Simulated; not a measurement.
# Simulated STM of Zr(0001)-(2x2)-Au, hcp site, part 3 of 4

Aim: Tersoff-Hamann images and vacuum spectra of Zr(0001)-(2x2)-Au, hcp site.

Plane-wave DFT, PBE-D3(BJ), built-in PAW (the session's first sound run).

So far, work function, upper face (eV): step 2 (relaxing the slab) 4.18; step 3 (band densities for the images) 4.18.

## (4) Another functional: hamiltonian.xc = "r2scan"

This step: plane-wave DFT, r2SCAN, built-in PAW; Tersoff-Hamann images, but for the change named below.

The geometry is kept and the functional is r2SCAN; other changes against the main runs: but for the change named below files, cutoff 420 → 500 and no dispersion term, which doesn't act on the electrons.

The input, input.yaml:

```yaml
crystal:
  lattice:
    - [6.46, 0.0, 0.0]
    - [3.23, 5.5945241084, 0.0]
    - [0.0, 0.0, 27.2834993265]
  atoms:
    - { symbol: Zr, position: [0.3333333333, 0.3333333333, 0.3115436146] }
    - { symbol: Zr, position: [0.3333333333, 0.8333333333, 0.3115436146] }
    - { symbol: Zr, position: [0.8333333333, 0.3333333333, 0.3115436146] }
    - { symbol: Zr, position: [0.8333333333, 0.8333333333, 0.3115436146] }
    - { symbol: Zr, position: [0.0, 0.0, 0.4058385205] }
    - { symbol: Zr, position: [0.0, 0.5, 0.4058385205] }
    - { symbol: Zr, position: [0.5, 0.0, 0.4058385205] }
    - { symbol: Zr, position: [0.5, 0.5, 0.4058385205] }
    - { symbol: Zr, position: [0.3333333333, 0.3333333333, 0.5011613191] }
    - { symbol: Zr, position: [0.3291805939, 0.835409703, 0.5007065728] }
    - { symbol: Zr, position: [0.835409703, 0.3291805939, 0.5007065728] }
    - { symbol: Zr, position: [0.835409703, 0.835409703, 0.5007065728] }
    - { symbol: Zr, position: [0.0, 0.0, 0.59208887] }
    - { symbol: Zr, position: [-0.0062820938, 0.5031410469, 0.5906801151] }
    - { symbol: Zr, position: [0.5031410469, -0.0062820938, 0.5906801151] }
    - { symbol: Zr, position: [0.5031410469, 0.5031410469, 0.5906801151] }
    - { symbol: Au, position: [0.3333333333, 0.3333333333, 0.6656091665] }
kpoints:
  mp_grid: { grid: [12, 12, 1] }
hamiltonian:
  xc: r2scan
scf:
  occupations: { method: fermi_dirac, width: 0.05 }
  convergence: { dr2_threshold: 1.0e-09 }
  n_extra_bands: 33
efield:
  axis: 3
  dipole_correction: true
  ramp_position: 0.97
  ramp_width: 0.06
output:
  band_densities: [{ e_range: [-1.0, 0] }, { e_range: [0, 1.0] }]
  write_potential: true
  write_density: true
  volumetric_format: npy
```

Run with:

```bash
dft run input.yaml --threads 4 --pin off --max-ram 12288MiB --backend cpu --events-out ev --progress --plain --runs-dir out
```

Numbers of over 12 decimals in the logs are rounded to 6 here.

Log:

```text
[...]
Crystal: 17 atoms, lattice volume = 986.043 Å³
Basis set: ecut = 500 eV, 25041 PW (Γ), exchange–correlation on 192×192×800 points (64 copies of the dense FFT grid, shifted against one another)
Bands: 139, of which v1, the nominal top of the filled ones, is band 106 counted from 1 (105 counted from 0)
Symmetry: 6 space group operations
[...]
k-points: 19 of 144 (time reversal used)
[...]
SCF iter   1: F=—  HF=-80276.416101 eV  |F-HF|=—  |Δ(HF+E_count)|=         —  Δρ=6.36e-3  dr2=2.93e0  dr2_τ=1.26e-1  ethr=1.77e-3  p=-0.006 e·Å  D=-1.03e-3 V/Å  ΔV_dip=0.03 eV  dr2_dipole=1.01e-2  V_vac-E_F(+/−)=4.11/4.08 eV  ⟨swp⟩=9.7  Hψ=12319  notcnv=0  defer=24
[...]
SCF iter  13: F=-80276.759984 eV  HF=-80276.759984 eV  |F-HF|=1.02e-10  |Δ(HF+E_count)|=   1.60e-9  Δρ=9.70e-8  dr2=5.28e-10  dr2_τ=8.28e-12  ethr=1.00e-12  p=0.023 e·Å  D=4.22e-3 V/Å  ΔV_dip=-0.12 eV  dr2_dipole=4.75e-11  V_vac-E_F(+/−)=4.17/4.28 eV  ⟨swp⟩=21.6  Hψ=8546  notcnv=0
SCF 1 converged in 13 iterations: F = -80276.759984 eV  dr2 = 5.28e-10
[...]
SCF converged after 13 iterations
Free energy (F): -80276.759984 eV
[...]
Internal energy: -80276.551751 eV  (E = F + TS)
E sigma→0 (E₀):  -80276.655868 eV
Entropy (-TS):   -0.208233 eV (-12.249 meV/atom)
Fermi energy:    3.190410 eV
Dipole field:    D = 0.004213 V/Å  (p = 0.022955 e·Å, saw-weighted, corrected)
Work function:   Φ+ = 4.1698 eV   Φ− = 4.2847 eV
[...]
--- Band table (eV; the first three rows and the last of 19) ---
  k-point 0: bands = [... 102 lower, 3.3253, 3.7036, 3.7761, 3.8284, 3.8284, 3.9361, 4.0763, 4.0763, ... 29 higher]
  k-point 1: bands = [... 102 lower, 3.3235, 3.6519, 3.7028, 3.7721, 3.7855, 3.8631, 4.0210, 4.0691, ... 29 higher]
  k-point 2: bands = [... 102 lower, 3.2974, 3.4861, 3.5834, 3.6309, 3.6406, 3.7102, 3.8448, 3.9119, ... 29 higher]
  k-point 18: bands = [... 102 lower, 2.6235, 2.6899, 2.7038, 2.7413, 2.7589, 3.1891, 3.2013, 3.2687, ... 29 higher]
--- Band densities, each state counted as filled ---
  window                                       electrons  max residual (eV)  cut levels
  e_range: [-1, 0]                             22.055556             3.8e-6           0
  e_range: [0, 1]                              26.277778             2.0e-4           0
```

Wall time 87 s (4 threads of Intel Xeon Platinum 8559C (Emerald Rapids), shared host); peak memory 6.9 GiB; 5.7 min of CPU time.

Numbers from this step:

```yaml
energy_at_zero_smearing: -80276.6559 eV
work_function_upper_face: 4.170 eV
work_function_lower_face: 4.285 eV
dipole_along_the_normal: 0.02296 e·Å
decay_constant_at_minus_1_v: 1.194 Å⁻¹
decay_constant_at_plus_1_v: 1.054 Å⁻¹
step_between_the_vacuum_levels: -0.1149 eV
```

Tip height over the top atom over a1 and a2. Constant current at the density 1.501e-05 e/Å^3, sample bias -1 V.

Ten even steps from '0' (3.27 Å) to '9' (3.72 Å):
```
222223333444444443333222
222222233333333333332222
222222222222222222222222
333333222221111111222223
333333332211110011112233
444444433221100000112233
445555443321100000011233
455666554432110000011234
556666665543210000001234
566777776654321000001234
567788887765432110011234
567888888876543211111234
567889999887654321111234
567889999988765432212234
567889999998876543222234
456789999999876543322233
456788999999887654332233
445678899999887654432223
345667889999887665433223
334566788888887665433222
233456677888877665433222
223345566777776655433222
222334455666666554433222
222233444555555544433222
```
Columns: a1 from 0 to 0.958; rows upwards: a2 from 0 to 0.958.

Tip height over the top atom over a1 and a2. Constant current at the density 4.689e-05 e/Å^3, sample bias +1 V.

Ten even steps from '_' (2.94 Å) to '@' (3.95 Å):
```
________....::----====++++++++====----::....____
________......::::----==========----::::......__
................::::::------------::::::........
................::::::::::::::::::::::::::......
::::::::::::::::::::::::::::::::::::::::::::::::
------==--------::::::::..............::::::::--
======++++======----::::::............::::::----
==++++++**++++++====----::::..........::::----==
++****************++====--::::........::::--====
++**##############**++++==--::::......::::--==++
****####%%%%%%%%####****++==--::::....::::--==++
****##%%%%%%%%%%%%%%##****++==--::::..::::--==++
****##%%%%@@@@@@@@%%%%##****++==--::::::::--==++
++**##%%@@@@@@@@@@@@@@%%##**++==--::::::::::--==
++**##%%%%@@@@@@@@@@@@%%%%##**++==--::::::::--==
==**####%%@@@@@@@@@@@@@@%%####**==--::::::::::--
==++**##%%%%@@@@@@@@@@@@%%%%##**++==--::....::--
--==++**##%%%%@@@@@@@@@@%%%%##**++==--::......::
::--==++**##%%%%@@@@@@@@%%%%##**++==--::........
..::--++****##%%%%%%@@%%%%%%##****++--::........
....::==++++**####%%%%%%%%####**++++==::....____
__....::--==++**##############**++==--::....____
____....::--==++****************++==--::....____
______....::--====++++******++++====--::....____
```
Columns: a1 from 0 to 0.958; rows upwards: a2 from 0 to 0.958.

The work function comes to 4.17 eV, -0.01 eV from the first level.

## (5) Another functional: hamiltonian.xc = "rpbe"

This step: plane-wave DFT, RPBE, built-in PAW; Tersoff-Hamann images, but for the change named below.

The geometry is kept and the functional is RPBE; other changes against the main runs: but for the change named below files and no dispersion term, which doesn't act on the electrons.

Changes to input.yaml since step 4:

```diff
@@ -26,3 +26,3 @@
 hamiltonian:
-  xc: r2scan
+  xc: rpbe
 scf:
```

Log:

```text
[...]
Crystal: 17 atoms, lattice volume = 986.043 Å³
Basis set: ecut = 420 eV, 19315 PW (Γ)
Bands: 139, of which v1, the nominal top of the filled ones, is band 106 counted from 1 (105 counted from 0)
Symmetry: 6 space group operations
[...]
k-points: 19 of 144 (time reversal used)
[...]
SCF iter   1: F=—  HF=-80208.476019 eV  |F-HF|=—  |Δ(HF+E_count)|=         —  Δρ=5.26e-3  dr2=3.70e0  ethr=1.77e-3  p=-0.006 e·Å  D=-1.03e-3 V/Å  ΔV_dip=0.03 eV  dr2_dipole=5.77e-2  V_vac-E_F(+/−)=4.08/4.05 eV  ⟨swp⟩=9.6  Hψ=12108  notcnv=0  defer=23
[...]
SCF iter  11: F=-80208.392703 eV  HF=-80208.392703 eV  |F-HF|=1.60e-10  |Δ(HF+E_count)|=  6.26e-10  Δρ=1.07e-7  dr2=1.90e-10  ethr=1.00e-12  p=0.008 e·Å  D=1.45e-3 V/Å  ΔV_dip=-0.04 eV  dr2_dipole=9.84e-13  V_vac-E_F(+/−)=4.04/4.08 eV  ⟨swp⟩=20.6  Hψ=8030  notcnv=0
SCF 1 converged in 11 iterations: F = -80208.392703 eV  dr2 = 1.90e-10
[...]
SCF converged after 11 iterations
Free energy (F): -80208.392703 eV
[...]
Internal energy: -80208.166876 eV  (E = F + TS)
E sigma→0 (E₀):  -80208.279789 eV
Entropy (-TS):   -0.225828 eV (-13.284 meV/atom)
Fermi energy:    3.305970 eV
Dipole field:    D = 0.001452 V/Å  (p = 0.007913 e·Å, saw-weighted, corrected)
Work function:   Φ+ = 4.0434 eV   Φ− = 4.0830 eV
[...]
--- Band table (eV; the first three rows and the last of 19) ---
  k-point 0: bands = [... 102 lower, 3.4181, 3.8006, 3.9376, 3.9536, 3.9536, 4.0658, 4.0867, 4.0867, ... 29 higher]
  k-point 1: bands = [... 102 lower, 3.4178, 3.7521, 3.8469, 3.8850, 3.9060, 3.9717, 4.0422, 4.0830, ... 29 higher]
  k-point 2: bands = [... 102 lower, 3.3956, 3.6262, 3.6654, 3.7341, 3.7521, 3.8055, 3.8978, 3.9450, ... 29 higher]
  k-point 18: bands = [... 102 lower, 2.7823, 2.8472, 2.8555, 2.8872, 2.8956, 3.3211, 3.3576, 3.3912, ... 29 higher]
--- Band densities, each state counted as filled ---
  window                                       electrons  max residual (eV)  cut levels
  e_range: [-1, 0]                             23.319444             3.3e-6           0
  e_range: [0, 1]                              29.000000             2.6e-4           0
```

Run time: 44 s. Hardware: 4 threads; peak memory 4.5 GiB; 2.9 min of CPU time.

This step gave:

```
energy at zero smearing        : -80208.2798 eV
work function, upper face      : 4.043 eV
work function, lower face      : 4.083 eV
dipole along the normal        : 0.007913 e·Å
decay constant at -1 V         : 1.151 Å⁻¹
decay constant at +1 V         : 1.009 Å⁻¹
step between the vacuum levels : -0.03961 eV
```

Tip height over the top atom over a1 and a2. Constant current at the density 2.116e-05 e/Å^3, sample bias -1 V.

Ten even steps from '0' (3.22 Å) to '9' (3.77 Å):
```
11122233444554443322211
11112223333343333322211
22222222222222222222222
22222222221111111222222
33333222211111111112222
33444333221100000112233
44455443321100000011233
45556555432110000011234
55666666543211000011234
56677777654321100011234
56778888776542110011245
56788998877653211111235
56789999988764321111234
56789999998775432212234
46788999999876543222234
45678999999887653322233
35678899999987654322223
34567889999987654322222
23456788899887665432222
22345677888877655432212
12234566777776654432211
11223455666666554332211
11122334455555544332211
```
Columns: a1 from 0 to 0.978; rows upwards: a2 from 0 to 0.978.

Tip height over the top atom over a1 and a2. Constant current at the density 8.037e-05 e/Å^3, sample bias +1 V.

Ten even steps from '_' (2.79 Å) to '@' (3.99 Å):
```
______..::::--==++++++****++++++==--::::..____
________..::::----====++++++====----::::..____
............::::::------====------::::::......
::::::::::::::::::::::----------::::::::::::::
::--------::::::::::::::::::::::::::::::::::::
--========------::::::::::::..::::::::::::----
==++++++++++====----::::::........::::::----==
++++**********++++==----::::......::::----==++
++****########****++==----::........::----==++
****####%%%%######**++++==--::::..::::--==++++
**####%%%%%%%%%%%%##****++==--::::::::--==++**
**##%%%%%%@@@@@@%%%%##****++----::::::----++**
**##%%%%@@@@@@@@@@%%%%##**++==--::::::::--==++
**####%%@@@@@@@@@@@@%%%%##**++==--::::::--==++
++**##%%@@@@@@@@@@@@@@%%%%##**++--::::::::--++
++**##%%%%@@@@@@@@@@@@@@%%##**++==--::::::--==
==++**##%%%%@@@@@@@@@@@@%%####**==--::::::::--
--==++**##%%%%@@@@@@@@@@%%%%##**++--::::..::::
::--==++**##%%%%@@@@@@%%%%%%##**++==--::....::
..::--==++**##%%%%%%%%%%%%####**++==--::..__..
__..::--==++**######%%%%####****++==--::..____
____..::--==++****########****++++==--::..____
______..::--==++++**********++++==--::::..____
```
Columns: a1 from 0 to 0.978; rows upwards: a2 from 0 to 0.978.

The work function comes to 4.04 eV, -0.14 eV from the first level.

## (6) The same run with other settings

This step: plane-wave DFT, PBE-D3(BJ), built-in PAW; Tersoff-Hamann images.

A run with a changed input: it repeats the earlier run that gave the images with kpoints.mp_grid.grid from [12, 12, 1] to [3, 3, 1]; its output block differs too.

Changes to input.yaml since step 5:

```diff
@@ -24,5 +24,6 @@
 kpoints:
-  mp_grid: { grid: [12, 12, 1] }
+  mp_grid: { grid: [3, 3, 1] }
 hamiltonian:
-  xc: rpbe
+  xc: pbe
+  dispersion: d3bj
 scf:
```

Log:

```text
[...]
Crystal: 17 atoms, lattice volume = 986.043 Å³
Basis set: ecut = 420 eV, 19315 PW (Γ)
Bands: 139, of which v1, the nominal top of the filled ones, is band 106 counted from 1 (105 counted from 0)
Symmetry: 6 space group operations
[...]
k-points: 3 of 9 (time reversal used)
[...]
SCF iter   1: F=—  HF=-80091.215409 eV  |F-HF|=—  |Δ(HF+E_count)|=         —  Δρ=5.81e-3  dr2=5.31e0  ethr=1.77e-3  p=-0.006 e·Å  D=-1.03e-3 V/Å  ΔV_dip=0.03 eV  dr2_dipole=2.36e-2  V_vac-E_F(+/−)=4.14/4.12 eV  ⟨swp⟩=12.0  Hψ=1979  notcnv=0  defer=6
[...]
SCF iter  13: F=-80091.090239 eV  HF=-80091.090239 eV  |F-HF|=2.91e-11  |Δ(HF+E_count)|=  2.91e-11  Δρ=5.78e-8  dr2=2.11e-10  ethr=1.00e-12  p=0.011 e·Å  D=1.97e-3 V/Å  ΔV_dip=-0.05 eV  dr2_dipole=9.05e-14  V_vac-E_F(+/−)=4.16/4.21 eV  ⟨swp⟩=2.0  Hψ=747  notcnv=0
SCF 1 converged in 13 iterations: F = -80091.090239 eV  dr2 = 2.11e-10
[...]
SCF converged after 13 iterations
Free energy (F): -80091.090239 eV
[...]
Internal energy: -80090.795277 eV  (E = F + TS)
E sigma→0 (E₀):  -80090.942758 eV
Entropy (-TS):   -0.294961 eV (-17.351 meV/atom)
Fermi energy:    3.210258 eV
Dipole field:    D = 0.001968 V/Å  (p = 0.010723 e·Å, saw-weighted, corrected)
Work function:   Φ+ = 4.1557 eV   Φ− = 4.2094 eV
[...]
--- Band table (eV) ---
  k-point 0: bands = [... 102 lower, 3.2945, 3.6859, 3.8279, 3.8410, 3.8410, 3.9539, 3.9571, 3.9571, ... 29 higher]
  k-point 1: bands = [... 102 lower, 3.0706, 3.0988, 3.1948, 3.2048, 3.2535, 3.3134, 3.4089, 3.5345, ... 29 higher]
  k-point 2: bands = [... 102 lower, 2.6625, 2.7092, 2.7097, 2.7462, 2.7733, 3.2076, 3.2189, 3.2678, ... 29 higher]
--- Band densities, each state counted as filled ---
  window                                       electrons  max residual (eV)  cut levels
  e_range: [-1, 0]                             24.000000             3.8e-6           0
  e_range: [0, 1]                              31.333333             2.9e-4           0
```

Run time: 8 s. Hardware: 4 threads; peak memory 2.1 GiB.

```tsv
quantity	this run	earlier run	difference
work function, upper face (eV)	4.156	4.182	-0.026
work function, lower face (eV)	4.209	4.206	0.0034
dipole along the normal (e·Å)	0.01072	0.004778	0.0059
decay constant at -1 V (Å⁻¹)	1.172	1.173	-0.0014
corrugation at -1 V, setpoint from 3.5 Å (Å)	0.5020	0.5574	-0.055
decay constant at +1 V (Å⁻¹)	1.016	1.035	-0.018
corrugation at +1 V, setpoint from 3.5 Å (Å)	1.294	1.183	0.11
```

What moves beyond 0.01 in its unit (for the dipole 0.5 % and 5e-5 e·Å, for corrugations under 0.1 Å a tenth of their size): dipole along the normal (+0.00594 e·Å), corrugation at +1 V, setpoint from 3.5 Å (+0.111 Å), corrugation at -1 V, setpoint from 3.5 Å (-0.0554 Å), work function, upper face (-0.0264 eV) and decay constant at +1 V (-0.0184 Å⁻¹).

The change shows in the results, which are not taken further.

(Continued in part 4 of 4.)

[Logs are printed without paths, hosts, clocks, repeated set-up lines and the standing remarks that a program may print on its own settings, such as how far it seeks lower states.]

[Hosts, paths, dates, database ids (printed as entryN), source tags and the programs' standing remarks are cut or masked in the printed files.]
